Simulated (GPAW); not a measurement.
# Near-edge structure at the Ti K edge of rock-salt (TiN)₁₋ₓ(TiC)ₓ at x = 0.875, part 3 of 3

Aim: the Ti K edge in rock-salt (TiN)₁₋ₓ(TiC)ₓ at x = 0.875, one member of a composition series.

GPAW 26.7.0; X-ray absorption from dipole matrix elements to empty bands, plane-wave PAW LDA.

So far. Step 5 (Spectrum with XCH, Ti atom 1): Main maxima below 29 eV (height): 3.4 eV (0.39), 5.3 eV (0.52), 14.2 eV (1.88) and 17.5 eV (2.39). A K edge sees empty p states. The first eV above the zero hold little dipole weight, as the lowest empty bands are of d character; the main edge, of 4p character, rises through 0.6 near 10 eV above the zero. Step 5 (Spectrum with XCH, Ti atom 1): The total-energy difference is 4970.11 eV.

### Step 7. Spectrum with XCH, N atom 4

The holes are 6.1 Å apart. The excited electron is kept in the cell, where it fills the lowest empty states and screens the hole. After the field has converged, empty bands are computed with the density fixed and the dipole matrix elements are summed.

The absorber has 6 Ti at 2.16 Å (octahedral).

Contents of xas.py:

```python
import numpy as np
from ase import Atoms
from ase.parallel import parprint, paropen
from gpaw import GPAW, PW, FermiDirac, Mixer, MixerDif, setup_paths
from gpaw.test import gen
setup_paths.insert(0, '.')
gen('N', name='fch1s', xcname='LDA', corehole=(1, 0, 1), write_xml=True)
from gpaw.mpi import world
world.barrier()

atoms = Atoms('TiCTiNTiCTiCTiCTiCTiCTiC',
    cell=[[0, 4.317, 4.317],
     [4.317, 0, 4.317],
     [4.317, 4.317, 0]],
    scaled_positions=[[0.9991863, 0.9998353, 0.999471],
     [0.7489075, 0.2496377, 0.249391],
     [0.998887, 0.9997678, 0.4997393],
     [0.748748, 0.2497268, 0.7494618],
     [0.9986474, 0.499805, 0.9994221],
     [0.7488679, 0.7496261, 0.2494382],
     [0.998635, 0.4993404, 0.4996603],
     [0.7490022, 0.7496951, 0.7494833],
     [0.4993856, 0.9998954, 0.9995477],
     [0.2487416, 0.2497578, 0.2492797],
     [0.498766, 0.9997112, 0.4997993],
     [0.2487464, 0.2498655, 0.7497026],
     [0.4989921, 0.4997135, 0.9994645],
     [0.248958, 0.7498139, 0.2492164],
     [0.49864, 0.4996313, 0.4994102],
     [0.2486004, 0.7494459, 0.7495008]],
    pbc=True)
atoms.calc = calc = GPAW(legacy_gpaw=True, mode=PW(500, force_complex_dtype=True), xc='LDA', setups={3: 'fch1s'},
    kpts={'size': (5, 5, 5), 'gamma': True}, occupations=FermiDirac(0.1),
    charge=-1, mixer=Mixer(0.1, 5, 50), maxiter=150,
    convergence={'density': 0.0001, 'eigenstates': 1e-6}, txt='scf.txt')
energy = atoms.get_potential_energy() + calc.get_reference_energy()
ef = calc.get_fermi_level()
out = dict(energy=energy, fermi=ef, forces=atoms.get_forces().tolist())
parprint(f'all-electron energy {energy:.4f} eV, Fermi level {ef:.4f} eV')
ev = np.array([[calc.get_eigenvalues(k, s) for k in range(len(calc.get_ibz_k_points()))] for s in range(calc.get_number_of_spins())])
out['homo'], out['lumo'], out['counts'] = ev[ev < ef].max(), ev[ev > ef].min(), sorted(set((ev < ef).sum((0, 2)).tolist()))
out['filled'] = (ev[:, 0] < ef).sum(1).tolist()

from ase.units import Ha
from gpaw.xas import dipole_matrix_elements
nb = int(calc.get_number_of_electrons() / 2) + 124
top, nb = nb, nb + 8 + nb // 12
nscf = calc.fixed_density(kpts={'size': (6, 6, 6), 'gamma': True}, nbands=nb,
    convergence={'bands': top, 'eigenstates': 5e-3}, maxiter=60, txt='nscf.txt')
cell = atoms.cell.array
ops = [cell.T @ U.T @ np.linalg.inv(cell.T) for U in nscf.wfs.kd.symmetry.op_scc]
E = np.arange(-6, 30, 0.1)
fwhm = np.interp(E, [4, 25], [0.9, 3.5])
Y, X, zero, highest = 0, 0, 1e9, 1e9
for spin in range(nscf.get_number_of_spins()):
    wfs = nscf.wfs
    mine = wfs.bd.get_slice()  # this rank's bands
    A = dipole_matrix_elements(wfs.setups[3])
    eps = np.zeros((wfs.kd.nibzkpts, nb))
    d = np.zeros((3, A.shape[1], wfs.kd.nibzkpts, nb), complex)
    for kpt in wfs.kpt_u:
        if kpt.s == spin and 3 in kpt.P_ani:
            eps[kpt.k, mine] = kpt.eps_n * Ha
            d[:, :, kpt.k, mine] = (kpt.weight * wfs.nspins / 2) ** 0.5 * np.inner(A, kpt.P_ani[3])
    world.sum(eps)
    world.sum(d)
    T = np.einsum('amkn,bmkn->abkn', d, d.conj()).real
    T = sum(np.einsum('ai,ijkn,bj->abkn', R, T, R) for R in ops) / len(ops)
    empty = eps > ef
    zero, highest = min(zero, eps[empty].min()), min(highest, eps[:, top - 1].min())
    lines = [(eps, T, empty)] if spin == 0 else lines + [(eps, T, empty)]
for eps, T, empty in lines:
    f = np.einsum('aakn->akn', T).reshape(3, -1)
    x = eps.ravel() - zero
    w = np.interp(x, E, fwhm) / 2.35482
    g = np.exp(-0.5 * ((E[:, None] - x) / w) ** 2) / (w * (2 * np.pi) ** 0.5)
    Y = Y + (f * empty.ravel()) @ g.T
    X = X + (f * ~empty.ravel()) @ g.T
out.update(E=E.round(2).tolist(), xas=Y.tolist(), xes=X.tolist(), zero=zero, valid=highest - zero, nk=len(eps), nb=nb)
for i in range(0, len(E), 10):
    parprint(f'{E[i]:7.2f}', *(f'{v:10.3e}' for v in Y[:, i]))
import json
with paropen('out.json', 'w') as f:
    json.dump(out, f)
```

Run with:

```sh
OMP_NUM_THREADS=1 mpirun -n 4 gpaw python xas.py
```

Numbers of over 12 decimals in the logs are rounded to 6 here.

The program printed:

```text
Input parameters:
  charge: -1
  convergence: {density: 0.0001,
                eigenstates: 1e-06}
  kpts: {gamma: True,
         size: (5, 5, 5)}
  maxiter: 150
  mixer: {backend: pulay,
          beta: 0.1,
          method: separate,
          nmaxold: 5,
          weight: 50}
  mode: {ecut: 500.0,
         force_complex_dtype: True,
         name: pw}
  occupations: {fixmagmom: False,
[...]
*p    :     0.074148
*d    :     0.000000
--------------------------------

Diagonalizing with gridspacing h=0.050

state   all-electron     PAW
-------------------------------
2s:      -1.332146    -1.333594
2p:      -0.925852    -0.929974
*d:                   -0.063788
*f:                   -0.013854
-------------------------------
all-electron energy -193748.8934 eV, Fermi level 10.4733 eV
[...]
28.00  1.296e-04  1.301e-04  1.291e-04
  29.00  1.468e-04  1.473e-04  1.463e-04
[key lines of the parts left out:]
Converged after 29 iterations.
Dipole moment: (0.324569, 1.043086, 0.613766) |e|*Ang
Free energy:   -171.608389
Fermi level: 10.47331
```

It took 12 min on 4 MPI ranks of Arm Neoverse V1, shared host; peak memory 1.1 GiB; 50 min of CPU time.

The N K spectrum, N atom 4, excited-electron core hole (neutral cell) (energy from the lowest empty level; intensity scaled to a mean of 1 over the first 20 eV):

| E (eV) | intensity |
| --- | --- |
| -2.0 | 0.00 |
| -1.5 | 0.00 |
| -1.0 | 0.01 |
| -0.5 | 0.13 |
| 0.0 | 0.55 |
| 0.5 | 0.95 |
| 1.0 | 1.31 |
| 1.5 | 1.89 |
| 2.0 | 2.49 |
| 2.5 | 2.73 |
| 3.0 | 1.68 |
| 3.5 | 0.81 |
| 4.0 | 0.50 |
| 4.5 | 0.48 |
| 5.0 | 0.79 |
| 5.5 | 1.22 |
| 6.0 | 1.44 |
| 6.5 | 1.19 |
| 7.0 | 0.62 |
| 7.5 | 0.23 |
| 8.0 | 0.15 |
| 8.5 | 0.22 |
| 9.0 | 0.39 |
| 9.5 | 0.66 |
| 10.0 | 1.01 |
| 10.5 | 1.36 |
| 11.0 | 1.60 |
| 11.5 | 1.74 |
| 12.0 | 1.85 |
| 12.5 | 1.92 |
| 13.0 | 1.86 |
| 13.5 | 1.59 |
| 14.0 | 1.21 |
| 14.5 | 0.88 |
| 15.0 | 0.67 |
| 15.5 | 0.53 |
| 16.0 | 0.44 |
| 16.5 | 0.40 |
| 17.0 | 0.39 |
| 17.5 | 0.41 |
| 18.0 | 0.43 |
| 18.5 | 0.45 |
| 19.0 | 0.45 |
| 19.5 | 0.44 |
| 20.0 | 0.43 |
| 20.5 | 0.42 |
| 21.0 | 0.40 |
| 21.5 | 0.37 |
| 22.0 | 0.34 |
| 22.5 | 0.32 |
| 23.0 | 0.30 |
| 23.5 | 0.30 |
| 24.0 | 0.31 |
| 24.5 | 0.34 |
| 25.0 | 0.39 |
| 25.5 | 0.46 |
| 26.0 | 0.56 |
| 26.5 | 0.68 |
| 27.0 | 0.81 |
| 27.5 | 0.93 |
| 28.0 | 1.03 |
| 28.5 | 1.12 |
| 29.0 | 1.17 |
| 29.5 | 1.20 |

Main maxima below 24 eV (height): 2.4 eV (2.78), 6.0 eV (1.44), 12.6 eV (1.92) and 18.8 eV (0.45). A K edge sees empty p states; the first features are N p mixed into the empty d states of the Ti neighbours, and the broad ones above probably into the cations' higher empty bands.

The total-energy difference is 401.16 eV. One term is added: -7.76 eV, since the hole is spin-paired here and a spin-polarised one costs that much less in the free atom (computed apart). The photon energy is then 393.40 eV. The functional leaves an error in such absolute values: in the free atom LDA prices this hole 3.5 eV below PBE (computed apart), and PBE is itself good to a few eV.

### Step 8. Outcome

```yaml
absorber_and_edge: Ti K, atom 1 of the ground-state input (counted from 1)
surroundings: 4 C at 2.16 Å, 1 N at 2.16 Å and 1 C at 2.16 Å (octahedral)
highest_intensity_below_24_ev: 17.5 eV above the zero, height 2.39
photon_energy_of_the_zero_with_the_added_terms: 4947.4 eV (raw 4970.1 eV; LDA puts this hole about 13 eV below PBE, itself good to a few eV)
```

The Ti K edge of atom 1, with 4 C at 2.16 Å, 1 N at 2.16 Å and 1 C at 2.16 Å (octahedral), has its highest intensity of the first 24 eV at 17.5 eV above the zero, near 4965 eV in photon energy (LDA puts this hole about 13 eV below PBE, itself good to a few eV), 2.4 times the mean level of the first 20 eV (Gaussian full width 0.94 eV up to 4 eV, rising linearly to 3.5 eV at 25 eV). At the Ti K edge of atom 1 polarisation matters most near 13.0 eV, where the curves differ by 0.3 on this scale. The strongest dipole feature below the main edge lies at 5.3 eV (height 0.52); the site lacks an inversion centre, which allows local p–d mixing besides the mixing with the neighbours' empty states; the run doesn't separate the two. Quadrupole 1s→3d transitions, which feed the pre-edge, are not in the dipole spectrum. The holes are only 6.1 Å apart, so the shape is probably not converged with cell size; no larger cell was run here. Lifetime broadening is put in by hand, and intensities beyond about 20 eV depend on it and on the partial waves.

[Banner, clock and machine lines of the logs are left out without a mark of their own.]

[Logs are printed without paths, hosts, clocks, repeated set-up lines and the standing remarks that a program may print on its own settings, such as how far it seeks lower states.]

[Hosts, paths, dates, database ids (printed as entryN), source tags and the programs' standing remarks are cut or masked in the printed files.]

[Lists of maxima count a maximum above −3 eV only where it reaches 4 % of the highest in the window and stands out from its surroundings by 2 % of it (1.5 % where it reaches 55 %); shoulders and weaker maxima are passed over, and of the rest the first, up to two pre-edge ones and the few strongest are named.]
